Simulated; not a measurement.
The electronic bands computed for GaAs (6H polytype, cell built by hand), space group P6_3mc.

Method: DFT r2SCAN, scalar-relativistic, plane waves, PAW; PAW set soft_1. Settings: cutoff 500 eV, 9×9×2 k-mesh, Gaussian occupations, smearing width 0.01 eV, band mesh 12×12×2, PAW set soft 1. Semilocal functionals usually give gaps that are too small, and light masses that are too light along with them. Spin–orbit coupling is left out, which can shift and split bands of the heavier elements. The cell was built by hand with ideal stacking and relaxed free-standing, without a substrate.

Electronic bands along the path, in eV, zero at the Fermi level of the run; v1 is the highest filled band, c1 the lowest empty one:

| point | v4 | v3 | v2 | v1 | c1 | c2 | c3 | c4 |
| --- | --- | --- | --- | --- | --- | --- | --- | --- |
| Γ | -0.85 | -0.55 | -0.49 | -0.49 | 0.49 | 0.78 | 0.96 | 1.14 |
| halfway | -1.63 | -1.62 | -1.30 | -1.14 | 1.44 | 1.50 | 1.92 | 2.26 |
| M | -2.20 | -2.19 | -2.06 | -1.69 | 1.11 | 1.15 | 1.40 | 1.68 |
| halfway | -2.70 | -2.45 | -2.32 | -2.21 | 1.80 | 2.18 | 2.29 | 2.31 |
| K | -3.02 | -2.53 | -2.46 | -2.46 | 2.02 | 2.05 | 2.05 | 3.38 |
| halfway | -2.16 | -2.13 | -1.86 | -1.31 | 2.15 | 2.38 | 2.57 | 3.03 |
| Γ | -0.85 | -0.55 | -0.49 | -0.49 | 0.49 | 0.78 | 0.96 | 1.14 |
| halfway | -0.72 | -0.72 | -0.52 | -0.52 | 0.79 | 0.81 | 0.92 | 1.22 |
| A | -0.60 | -0.60 | -0.60 | -0.60 | 0.84 | 0.84 | 1.24 | 1.24 |
| halfway | -1.56 | -1.56 | -1.28 | -1.28 | 1.61 | 1.61 | 1.92 | 1.92 |
| L | -2.21 | -2.21 | -1.84 | -1.84 | 1.00 | 1.00 | 1.42 | 1.42 |
| halfway | -2.77 | -2.77 | -2.15 | -2.15 | 1.78 | 1.78 | 2.61 | 2.61 |
| H | -2.76 | -2.76 | -2.56 | -2.56 | 2.45 | 2.45 | 2.50 | 2.50 |
| halfway | -2.23 | -2.23 | -1.44 | -1.44 | 2.32 | 2.32 | 2.63 | 2.63 |
| A | -0.60 | -0.60 | -0.60 | -0.60 | 0.84 | 0.84 | 1.24 | 1.24 |
| jump to L | -2.21 | -2.21 | -1.84 | -1.84 | 1.00 | 1.00 | 1.42 | 1.42 |
| halfway | -2.40 | -2.08 | -2.00 | -1.73 | 1.00 | 1.12 | 1.44 | 1.51 |
| M | -2.20 | -2.19 | -2.06 | -1.69 | 1.11 | 1.15 | 1.40 | 1.68 |
| jump to H | -2.76 | -2.76 | -2.56 | -2.56 | 2.45 | 2.45 | 2.50 | 2.50 |
| halfway | -2.94 | -2.60 | -2.51 | -2.51 | 2.15 | 2.18 | 2.18 | 3.01 |
| K | -3.02 | -2.53 | -2.46 | -2.46 | 2.02 | 2.05 | 2.05 | 3.38 |

Question: Read off the main features.

The 168 valence electrons fill 84 bands exactly, which allows a gap. The path shows a direct gap of 0.97 eV (valence top at Γ, conduction bottom at Γ).

Measured cost of this study's runs, whether or not they are used above (r2SCAN, GaAs, 12 atoms, cutoff 500 eV), all on 4 threads of Intel Xeon at 2.50GHz (Skylake/Cascade Lake), shared host:

| run | k-mesh | dense mesh | runs | wall time |
| --- | --- | --- | --- | --- |
| SCF | 6×6×1 | – | 1 | 30 s |
| cell relaxation | 9×9×2 | – | 2 | 2.3 to 5.7 min each |
| SCF, dense-mesh levels and bands, from a saved state | 9×9×2 | 12×12×2 | 1 | 2.6 min |
| SCF and states at listed k-points, from a saved state | 9×9×2 | – | 1 | 4.8 min |

Each time is that of one step. Some steps read the files of earlier runs, which need not all be listed here.

[Hosts, paths, dates, database ids (printed as entryN), source tags and the programs' standing remarks are cut or masked in the printed files.]
